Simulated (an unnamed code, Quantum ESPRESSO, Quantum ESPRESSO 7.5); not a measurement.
# STM maps of Cr2NO2 MXene, 1 layer

Aim: filled- and empty-state images of Cr2NO2 MXene, 1 layer in the Tersoff-Hamann picture.

Program: Quantum ESPRESSO 7.5. Level of theory: plane-wave DFT, PBE, GBRV ultrasoft pseudopotentials (geometry and cross-check by the unnamed code with PAW datasets; geometry under PBE). Results are calculated unless marked as measured.

## (1) The starting structure

The cell holds 5 atoms: 2 O, 2 Cr and 1 N. Its edges and angles: a = 2.764 Å, b = 2.764 Å, c = 20.283 Å, α = 90.0°, β = 90.0°, γ = 120.0°. It derives from Cr2NO2. Vacuum lies along c.

As a file:

```
CELL_PARAMETERS angstrom
2.76448 0.00000 0.00000
-1.38224 2.39411 0.00000
0.00000 0.00000 20.28346
ATOMIC_POSITIONS crystal
O 0.33333 0.66667 0.39441
Cr 0.66667 0.33333 0.44622
N 0.00000 0.00000 0.50000
Cr 0.33333 0.66667 0.55378
O 0.66667 0.33333 0.60559
```

## (2) Relaxation with the unnamed code

A relaxation in the unnamed code fixes the structure of this slab for the runs on it.

File input.yaml:

```yaml
crystal:
  lattice:
    - [2.764476, 0.0, 0.0]
    - [-1.382238, 2.3941064442, 0.0]
    - [0.0, 0.0, 20.2834605797]
  atoms:
    - { symbol: O, position: [0.3333333333, 0.6666666667, 0.3944100154] }
    - { symbol: Cr, position: [0.6666666667, 0.3333333333, 0.4462227575], spin: 2.0 }
    - { symbol: "N", position: [0.0, 0.0, 0.5] }
    - { symbol: Cr, position: [0.3333333333, 0.6666666667, 0.5537772425], spin: 2.0 }
    - { symbol: O, position: [0.6666666667, 0.3333333333, 0.6055899846] }
magnetization:
  spin_polarized: true
kpoints:
  mp_grid: { grid: [12, 12, 1] }
hamiltonian:
  xc: pbe
scf:
  occupations: { method: fermi_dirac, width: 0.05 }
  convergence: { dr2_threshold: 1.0e-08 }
relax:
  f_tol: 0.02
output:
  write_potential: true
  write_density: true
  volumetric_format: npy
```

On the command line:

```console
$ dft run input.yaml --threads 4 --pin off --max-ram 8192MiB --backend cpu --events-out ev --progress --plain --runs-dir out
```

Numbers of over 12 decimals in the logs are rounded to 6 here.

The program printed:

```text
Engine: dft, aarch64-unknown-linux-gnu
Pseudopotentials: kind: paw
Pseudopotential: O, paw, valence charge 6, recommended cutoff 420 eV (normal), O.paw
Pseudopotential: Cr, paw, valence charge 14, recommended cutoff 420 eV (normal), Cr.paw
Pseudopotential: N, paw, valence charge 5, recommended cutoff 420 eV (normal), N.paw
Functional definition: PBE
  parameter kappa = 0.804
  parameter beta = 0.066725
  exchange = pbe_x(kappa = kappa, mu = beta*pi^2/3)
  correlation = pbe_c(beta = beta)
Crystal: 5 atoms, lattice volume = 134.245 Å³
Basis set: ecut = 420 eV, 2611 PW (Γ), exchange–correlation on 40×40×288 points (8 copies of the dense FFT grid, shifted against one another)
Bands: 30, of which v1, the nominal top of the filled ones, is band 23 counted from 1 (22 counted from 0)
Symmetry: 12 space group operations
Space group: P-3m1 (ITA 164), of the structure as read, at distance tolerance 5.1e-5 Å
Magnetic group: BNS 164.85 (UNI 1315), of the structure as read, at distance tolerance 5.1e-5 Å
k-points: 19 of 144
Non-local potential: O, projectors of the file, l = 0: 2, l = 1: 2, l = 2: 1
Non-local potential: Cr, projectors of the file, l = 0: 3, l = 1: 2, l = 2: 3, l = 3: 1
Non-local potential: N, projectors of the file, l = 0: 2, l = 1: 2, l = 2: 1
PAW form: soft (Blöchl's): semilocal exchange-correlation on the pseudo side does not see the compensation charge
PAW one-centre angular grid: O, 110 points (default); XC on 64 Gauss nodes
PAW one-centre angular grid: Cr, 590 points (default); XC on 64 Gauss nodes
PAW one-centre angular grid: N, 110 points (default); XC on 64 Gauss nodes
Initial density: superposition of atomic densities (neutral atoms: chi_scale 0, normalization atom)
Starting moments: Σ|m| = 4 μB on 2 of 5 sites
Initial wavefunctions: pseudopotential atomic-orbital guess
Functional: x = pbe(κ = 0.804, μ = 0.219515), c = pbe(β = 0.066725)
SCF iter   1: F=—  HF=-8286.117347 eV  |F-HF|=—  |Δ(HF+E_count)|=         —  Δρ=1.02e-1 (↑1.02e-1 ↓8.00e-2)  dr2=4.46e1  dr2_m=4.53e-1  M=2.638 μB ∫|m|=2.772 μB  β_m=0.30  ethr=3.10e-3  ⟨swp⟩=9.7  Hψ=6212  notcnv=0
Mixer restart at iter 1: flushing history
preconditioner: auto → LDOS  [metal: Δε(μ)=0.051 eV  Ē_g=12.009 eV  σ=0.050 eV  W_gap=0.25  n_scr=14 (ndim 8)  ℏωp=17.3 eV  f_vac=0.653  D(μ)=3.12/eV (n_scr^D=12)]
spin=Collinear: LDOS preconditioning applied to the charge; magnetization (m = ρ↑ − ρ↓) channel mixes plain (no charge-response kernel on spin).
SCF iter   2: F=—  HF=-8278.647846 eV  |F-HF|=—  |Δ(HF+E_count)|=    7.47e0  Δρ=6.04e-2 (↑6.04e-2 ↓5.24e-2)  dr2=1.81e1  dr2_m=1.20e-1  M=2.738 μB ∫|m|=2.894 μB  β_m=0.53  ethr=3.10e-3  ⟨swp⟩=3.9  Hψ=3238  notcnv=0  defer=50
SCF iter   3: F=—  HF=-8274.651652 eV  |F-HF|=—  |Δ(HF+E_count)|=    4.00e0  Δρ=1.36e-2 (↑1.36e-2 ↓1.29e-2)  dr2=1.29e0  dr2_m=2.20e-2  M=2.883 μB ∫|m|=3.040 μB  β_m=0.67  ethr=3.10e-3  ⟨swp⟩=3.8  Hψ=3297  notcnv=0  defer=45
SCF iter   4: F=—  HF=-8274.548365 eV  |F-HF|=—  |Δ(HF+E_count)|=   1.03e-1  Δρ=7.09e-3 (↑6.41e-3 ↓7.09e-3)  dr2=2.24e-1  dr2_m=1.29e-3  M=2.850 μB ∫|m|=2.990 μB  β_m=0.70  ethr=2.87e-3  ⟨swp⟩=2.7  Hψ=1807  notcnv=0  defer=34
SCF iter   5: F=—  HF=-8274.531968 eV  |F-HF|=—  |Δ(HF+E_count)|=         —  Δρ=2.06e-3 (↑1.42e-3 ↓2.06e-3)  dr2=7.22e-3  dr2_m=1.54e-3  M=2.896 μB ∫|m|=3.032 μB  β_m=0.70  ethr=4.97e-4  ⟨swp⟩=2.6  Hψ=2059  notcnv=0  defer=34
SCF iter   6: F=—  HF=-8274.534084 eV  |F-HF|=—  |Δ(HF+E_count)|=   2.12e-3  Δρ=8.99e-4 (↑8.99e-4 ↓8.80e-4)  dr2=1.42e-4  dr2_m=8.90e-4  M=2.921 μB ∫|m|=3.057 μB  β_m=0.85  ethr=1.60e-5  ⟨swp⟩=3.1  Hψ=2470  notcnv=0  defer=34
SCF iter   7: F=—  HF=-8274.534608 eV  |F-HF|=—  |Δ(HF+E_count)|=   5.23e-4  Δρ=3.84e-4 (↑3.84e-4 ↓2.68e-4)  dr2=9.46e-4  dr2_m=7.42e-6  M=2.932 μB ∫|m|=3.068 μB  β_m=0.77  ethr=3.16e-7  ⟨swp⟩=3.1  Hψ=2491  notcnv=0  defer=34
SCF iter   8: F=—  HF=-8274.534514 eV  |F-HF|=—  |Δ(HF+E_count)|=   9.38e-5  Δρ=1.19e-4 (↑7.81e-5 ↓1.19e-4)  dr2=1.00e-4  dr2_m=1.21e-6  M=2.936 μB ∫|m|=3.071 μB  β_m=0.72  ethr=3.16e-7  ⟨swp⟩=3.0  Hψ=2242  notcnv=0  defer=34
SCF iter   9: F=—  HF=-8274.534510 eV  |F-HF|=—  |Δ(HF+E_count)|=   3.50e-6  Δρ=5.24e-5 (↑3.77e-5 ↓5.24e-5)  dr2=4.12e-6  dr2_m=2.18e-6  M=2.938 μB ∫|m|=3.073 μB  β_m=0.86  ethr=2.23e-7  ⟨swp⟩=1.8  Hψ=1213  notcnv=0  defer=34
SCF iter  10: F=—  HF=-8274.534437 eV  |F-HF|=—  |Δ(HF+E_count)|=   7.36e-5  Δρ=1.46e-5 (↑1.46e-5 ↓1.30e-5)  dr2=1.03e-6  dr2_m=2.73e-8  M=2.939 μB ∫|m|=3.075 μB  β_m=0.93  ethr=9.16e-9  ⟨swp⟩=3.0  Hψ=2259  notcnv=0  defer=34
SCF iter  11: F=—  HF=-8274.534437 eV  |F-HF|=—  |Δ(HF+E_count)|=   2.71e-8  Δρ=6.65e-6 (↑6.65e-6 ↓1.96e-6)  dr2=6.87e-8  dr2_m=1.04e-8  M=2.939 μB ∫|m|=3.075 μB  β_m=0.78  ethr=2.29e-9  ⟨swp⟩=2.4  Hψ=1575  notcnv=0  defer=34
SCF iter  12: F=—  HF=-8274.534437 eV  |F-HF|=—  |Δ(HF+E_count)|=   5.46e-8  Δρ=1.75e-6 (↑1.75e-6 ↓9.30e-7)  dr2=3.85e-9  dr2_m=1.13e-9  M=2.939 μB ∫|m|=3.075 μB  β_m=0.89  ethr=1.53e-10  ⟨swp⟩=3.5  Hψ=2547  notcnv=0  defer=34
SCF iter  13: F=-8274.534437 eV  HF=-8274.534437 eV  |F-HF|=1.31e-10  |Δ(HF+E_count)|=   3.43e-9  Δρ=2.88e-7 (↑2.88e-7 ↓2.47e-7)  dr2=8.68e-11  dr2_m=6.19e-11  M=2.939 μB ∫|m|=3.075 μB  ethr=8.55e-12  ⟨swp⟩=7.2  Hψ=7536  notcnv=0
SCF 1 converged in 13 iterations: F = -8274.534437 eV  dr2 = 8.68e-11
  greatest PAW one-centre occupation: 1.000 electrons in one spin orbital (limit 2), on the Cr atom at site 3 (counted from 0), in its partial waves of l = 0
relax step   1: F+E_penalty+E_count = -8274.53443663 eV  Δ(F+E_penalty+E_count) = +0.000e0 eV  max|allowed force component| = 2.458e0 eV/Å  Δτ_max = 0.0000 Å  (13 SCF iters, accepted)
Initial density: handed on by an earlier stage of this run
Starting moments: Σ|m| = 4 μB on 2 of 5 sites; this step starts from the density that it was given
Initial wavefunctions: those handed on with the density
iter 1 solved again at ethr=1.06e-4 eV; its pass at ethr=3.10e-3 eV (dr2=4.75e-2 eV) is discarded
SCF iter   1: F=—  HF=-8274.744317 eV  |F-HF|=—  |Δ(HF+E_count)|=         —  Δρ=8.55e-3 (↑8.55e-3 ↓4.46e-3)  dr2=4.72e-2  dr2_m=3.71e-2  M=3.151 μB ∫|m|=3.280 μB  β_m=0.30  ethr=1.06e-4  ⟨swp⟩=2.3  Hψ=5023  notcnv=0  defer=35
preconditioner: auto → LDOS  [metal: Δε(μ)=0.029 eV  Ē_g=9.266 eV  σ=0.050 eV  W_gap=0.15  n_scr=14 (ndim 8)  ℏωp=17.3 eV  f_vac=0.662  D(μ)=5.95/eV (n_scr^D=60)]
spin=Collinear: LDOS preconditioning applied to the charge; magnetization (m = ρ↑ − ρ↓) channel mixes plain (no charge-response kernel on spin).
[...]
SCF iter   3: F=—  HF=-8275.052247 eV  |F-HF|=—  |Δ(HF+E_count)|=   2.36e-2  Δρ=1.58e-3 (↑1.50e-3 ↓1.58e-3)  dr2=3.32e-3  dr2_m=1.83e-3  M=4.785 μB ∫|m|=4.818 μB  β_m=0.63  ethr=1.14e-4  ⟨swp⟩=2.6  Hψ=2371  notcnv=0  defer=31
SCF iter   4: F=—  HF=-8275.050640 eV  |F-HF|=—  |Δ(HF+E_count)|=   1.61e-3  Δρ=4.32e-4 (↑4.32e-4 ↓3.50e-4)  dr2=1.30e-4  dr2_m=1.23e-4  M=4.808 μB ∫|m|=4.840 μB  β_m=0.75  ethr=7.37e-6  ⟨swp⟩=3.1  Hψ=2615  notcnv=0  defer=31
SCF iter   5: F=—  HF=-8275.050805 eV  |F-HF|=—  |Δ(HF+E_count)|=   1.65e-4  Δρ=1.54e-4 (↑1.54e-4 ↓1.41e-4)  dr2=5.12e-5  dr2_m=1.36e-5  M=4.812 μB ∫|m|=4.844 μB  β_m=0.76  ethr=2.89e-7  ⟨swp⟩=2.8  Hψ=2218  notcnv=0  defer=31
SCF iter   6: F=—  HF=-8275.050802 eV  |F-HF|=—  |Δ(HF+E_count)|=   2.52e-6  Δρ=8.35e-5 (↑8.35e-5 ↓7.27e-5)  dr2=1.06e-5  dr2_m=5.65e-6  M=4.815 μB ∫|m|=4.847 μB  β_m=0.82  ethr=1.14e-7  ⟨swp⟩=3.1  Hψ=2415  notcnv=0  defer=31
SCF iter   7: F=—  HF=-8275.050804 eV  |F-HF|=—  |Δ(HF+E_count)|=   1.33e-6  Δρ=2.30e-5 (↑2.30e-5 ↓1.68e-5)  dr2=1.12e-6  dr2_m=3.05e-7  M=4.815 μB ∫|m|=4.847 μB  β_m=0.84  ethr=2.35e-8  ⟨swp⟩=2.8  Hψ=2082  notcnv=0  defer=31
SCF iter   8: F=—  HF=-8275.050806 eV  |F-HF|=—  |Δ(HF+E_count)|=   2.74e-6  Δρ=6.80e-6 (↑3.61e-6 ↓6.80e-6)  dr2=1.13e-7  dr2_m=2.22e-8  M=4.815 μB ∫|m|=4.847 μB  β_m=0.82  ethr=2.48e-9  ⟨swp⟩=2.5  Hψ=1904  notcnv=0  defer=31
SCF iter   9: F=—  HF=-8275.050807 eV  |F-HF|=—  |Δ(HF+E_count)|=   5.59e-7  Δρ=9.81e-7 (↑9.81e-7 ↓8.38e-7)  dr2=2.60e-9  dr2_m=5.43e-10  M=4.815 μB ∫|m|=4.847 μB  β_m=0.85  ethr=2.52e-10  ⟨swp⟩=2.6  Hψ=1974  notcnv=0  defer=31
SCF iter  10: F=-8275.050807 eV  HF=-8275.050807 eV  |F-HF|=1.66e-9  |Δ(HF+E_count)|=   6.82e-8  Δρ=2.98e-7 (↑2.96e-7 ↓2.98e-7)  dr2=1.94e-10  dr2_m=4.15e-11  M=4.815 μB ∫|m|=4.847 μB  ethr=5.77e-12  ⟨swp⟩=6.9  Hψ=7437  notcnv=0
SCF 3 converged in 10 iterations: F = -8275.050807 eV  dr2 = 1.94e-10
relax step   3: F+E_penalty+E_count = -8275.05080694 eV  Δ(F+E_penalty+E_count) = -3.026e-1 eV  max|allowed force component| = 7.385e-1 eV/Å  Δτ_max = 0.0993 Å  (10 SCF iters, accepted)
[...]
relax step   4: F+E_penalty+E_count = -8274.84813766 eV  Δ(F+E_penalty+E_count) = +2.027e-1 eV  max|allowed force component| = 2.740e0 eV/Å  Δτ_max = 0.1943 Å  (10 SCF iters, rejected (line search))
[...]
relax step   5: F+E_penalty+E_count = -8275.14970478 eV  Δ(F+E_penalty+E_count) = -9.890e-2 eV  max|allowed force component| = 1.602e-1 eV/Å  Δτ_max = 0.0929 Å  (9 SCF iters, accepted)
[...]
relax step   6: F+E_penalty+E_count = -8275.15057243 eV  Δ(F+E_penalty+E_count) = -8.677e-4 eV  max|allowed force component| = 3.089e-2 eV/Å  Δτ_max = 0.0054 Å  (7 SCF iters, accepted)
SCF iter   1: F=—  HF=-8275.150604 eV  |F-HF|=—  |Δ(HF+E_count)|=         —  Δρ=1.19e-4 (↑1.19e-4 ↓9.27e-5)  dr2=2.01e-5  dr2_m=8.92e-6  M=4.921 μB ∫|m|=4.965 μB  β_m=0.65  ethr=4.92e-7  ⟨swp⟩=2.1  Hψ=2375  notcnv=0  defer=42
preconditioner: auto → LDOS  [metal: Δε(μ)=0.007 eV  Ē_g=9.425 eV  σ=0.050 eV  W_gap=0.04  n_scr=12 (ndim 8)  ℏωp=17.3 eV  f_vac=0.653  D(μ)=3.98/eV (n_scr^D=14)]
spin=Collinear: LDOS preconditioning applied to the charge; magnetization (m = ρ↑ − ρ↓) channel mixes plain (no charge-response kernel on spin).
SCF iter   2: F=—  HF=-8275.150603 eV  |F-HF|=—  |Δ(HF+E_count)|=   8.28e-7  Δρ=4.55e-5 (↑4.55e-5 ↓3.21e-5)  dr2=6.90e-7  dr2_m=1.42e-6  M=4.920 μB ∫|m|=4.965 μB  β_m=0.52  ethr=4.46e-8  ⟨swp⟩=3.2  Hψ=2816  notcnv=0  defer=42
SCF iter   3: F=—  HF=-8275.150604 eV  |F-HF|=—  |Δ(HF+E_count)|=   1.59e-6  Δρ=2.04e-5 (↑2.04e-5 ↓1.54e-5)  dr2=1.46e-7  dr2_m=3.21e-7  M=4.920 μB ∫|m|=4.965 μB  β_m=0.68  ethr=1.53e-9  ⟨swp⟩=2.3  Hψ=2081  notcnv=0  defer=42
SCF iter   4: F=—  HF=-8275.150605 eV  |F-HF|=—  |Δ(HF+E_count)|=   6.28e-7  Δρ=2.07e-6 (↑2.07e-6 ↓1.92e-6)  dr2=9.39e-9  dr2_m=2.12e-9  M=4.920 μB ∫|m|=4.965 μB  β_m=0.73  ethr=3.25e-10  ⟨swp⟩=2.8  Hψ=2176  notcnv=0  defer=42
SCF iter   5: F=-8275.150605 eV  HF=-8275.150605 eV  |F-HF|=2.45e-8  |Δ(HF+E_count)|=   9.72e-8  Δρ=1.01e-6 (↑1.01e-6 ↓6.68e-7)  dr2=3.50e-9  dr2_m=1.73e-10  M=4.920 μB ∫|m|=4.965 μB  ethr=2.09e-11  ⟨swp⟩=6.9  Hψ=7769  notcnv=0
SCF 7 converged in 5 iterations: F = -8275.150605 eV  dr2 = 3.50e-9
relax step   7: F+E_penalty+E_count = -8275.15060514 eV  Δ(F+E_penalty+E_count) = -3.271e-5 eV  max|allowed force component| = 1.399e-4 eV/Å  Δτ_max = 0.0009 Å  (5 SCF iters, accepted)
NSCF: frozen V_eff on 19 k-points
the band table was solved once a step of the walk had ended and its energy, with any forces and stress, was formed, with the checks that follow a solve (6390 applications of the Hamiltonian). They found nothing against the state; the energy, forces and stress were not computed again (output.eigenvalues in the input reference)
WARN: The output density's exchange-correlation potential varies sharply where the density is thin. Do not read a vacuum level from v_tot or v_xc, or from such a field of the output density. On a cell that repeats whose density bears no net charge and no dipole along the vacuum's axis use v_es (v_loc + v_h of the components); under efield.dipole_correction with no amplitude use v_es + v_field, which holds any externa [...]
SCF converged after 5 iterations
Magnetization: 4.9204 μB (24.9602 up, 20.0398 down)
Absolute magnetization: 4.9668 μB (∫|ρ↑−ρ↓|, with the PAW one-centre terms)
Spin contamination: 0.0473 ħ² per cell (⟨S²⟩ above its minimum at these occupations)
Per-site moments (μB) at R_I (Å): [(0.047295, 0.772454), (1.919175, 0.772454), (0.00960767, 0.852488), (1.919175, 0.772454), (0.047295, 0.772454)]
Free energy (F): -8275.150605 eV
Harris-Foulkes:  -8275.150605 eV  (|F-HF|=2.45e-8)
Internal energy: -8275.118581 eV  (E = F + TS)
E sigma→0 (E₀):  -8275.134593 eV
Entropy (-TS):   -0.032024 eV (-6.405 meV/atom)
Fermi energy:    0.426166 eV
--- Per-component energies (eV) ---
  E_band       = -996.726015
  E_kinetic    = 1167.905331
  E_local      = -52258.920040  (includes V_loc(G=0)·N_el)
  E_nonlocal   = 302.388222
  E_hartree    = 25490.437442
  E_xc         = -486.996623
  E_vxc        = -621.087471  (∫ρ·V_xc dr)
  E_paw        = -2833.880502  (= ΣΔE_a)
  E_vpaw       = -567.892582  (= ΣTr[D̂ρ^β])
  E_aug_tail   = 0.005744  (compensation charges beyond the density's cutoff)
  E_ewald      = 20343.941845
  E_smearing   = -0.032024  (= −TS)
  E_closure    = 0.000000  (closes the sum)
  Σ components = -8275.150605   (vs F -8275.150605, Δ=0.00e0)
--- Forces (eV/Å), atoms counted from 1 ---
  atom   1  O     -0.00000000     0.00000000    -0.00013991
  atom   2  Cr     0.00000000     0.00000000     0.00007869
  atom   3  N      0.00000000     0.00000000     0.00000000
  atom   4  Cr    -0.00000000    -0.00000000    -0.00007869
  atom   5  O     -0.00000000    -0.00000000     0.00013991
  max |Σ_I F_I| component: 9.25e-18 eV/Å
--- Band table (eV; the first three rows and the last of 38) ---
  k-point 0 ↑: bands = [... 19 lower, -1.3711, -1.1012, -1.1012, -0.9370, -0.9370, -0.1474, 0.4181, 2.2370, ... 3 higher]
  k-point 1 ↑: bands = [... 19 lower, -1.9645, -1.0987, -0.9634, -0.7621, -0.5136, 0.1123, 0.3649, 2.1810, ... 3 higher]
  k-point 2 ↑: bands = [... 19 lower, -2.2907, -1.1952, -0.9684, -0.5410, 0.0330, 0.1343, 0.5426, 2.2472, ... 3 higher]
  k-point 18 ↓: bands = [... 19 lower, -3.4217, 1.3676, 2.0624, 2.0624, 2.6011, 2.6430, 2.6430, 3.9990, ... 3 higher]
--- Relaxed structure (7 steps of the walk, 6 accepted, 0 SCFs on fresh bases) ---
  F+E_penalty+E_count = -8275.15060514 eV   max|allowed force component| = 1.399e-4 eV/Å
  atoms:
    - { symbol: O, position: [0.333333, 0.666667, 0.386989] }
    - { symbol: Cr, position: [0.666667, 0.333333, 0.435275] }
    - { symbol: N, position: [0, 0, 0.500000] }
    - { symbol: Cr, position: [0.333333, 0.666667, 0.564725] }
    - { symbol: O, position: [0.666667, 0.333333, 0.613011] }
```

Elapsed: 23 s, on 4 threads of Arm Neoverse V2, shared host; peak memory 0.59 GiB.

Step by step:

```csv
step,energy less that of the first step (eV),largest force component (eV/Å)
1,0.0000,2.4581
2,-0.2137,1.8309
3,-0.5164,0.7385
4,-0.3137,2.7403
5,-0.6153,0.1602
6,-0.6161,0.0309
7,-0.6162,0.0001
```

Relaxation step 4 was tried and not accepted.

Forces are held to the 12 operations that the run works with; a distortion that breaks them can't arise in this run.

The atoms that moved most (Å):

```csv
atom,dx,dy,dz,length
Cr2,0.000,0.000,-0.222,0.222
Cr4,0.000,0.000,0.222,0.222
O5,0.000,0.000,0.151,0.151
O1,0.000,0.000,-0.151,0.151
```

Final coordinates:

```xyz
5
Lattice="2.7645 0.0000 0.0000 -1.3822 2.3941 0.0000 0.0000 0.0000 20.2835" Properties=species:S:1:pos:R:3
O     0.0000    1.5961    7.8495
Cr    1.3822    0.7980    8.8289
N     0.0000    0.0000   10.1417
Cr    0.0000    1.5961   11.4546
O     1.3822    0.7980   12.4340
```

The relaxation lowers the energy by 123 meV an atom.

Read from the output:

| Quantity | Value |
| --- | --- |
| free energy | -8275.1506 eV |
| energy at zero smearing | -8275.1346 eV |
| smearing term TS | 0.03202 eV |
| Fermi energy | 0.4262 eV |
| magnetization | 4.920 μB |
| absolute magnetization | 4.967 μB |
| site moments | 0.04730, 1.919, 0.009608, 1.919, 0.04730 μB |
| symmetry operations | 12 |

(Continued in part 2 of 4.)

[Logs are printed without paths, hosts, clocks, repeated set-up lines and the standing remarks that a program may print on its own settings, such as how far it seeks lower states.]

[Hosts, paths, dates, database ids (printed as entryN), source tags and the programs' standing remarks are cut or masked in the printed files.]

[Maps of the electrostatic potential energy from the unnamed code leave out the sawtooth potential of an applied field or a dipole correction, so their vacuum need not be flat; planar profiles and work functions include it.]
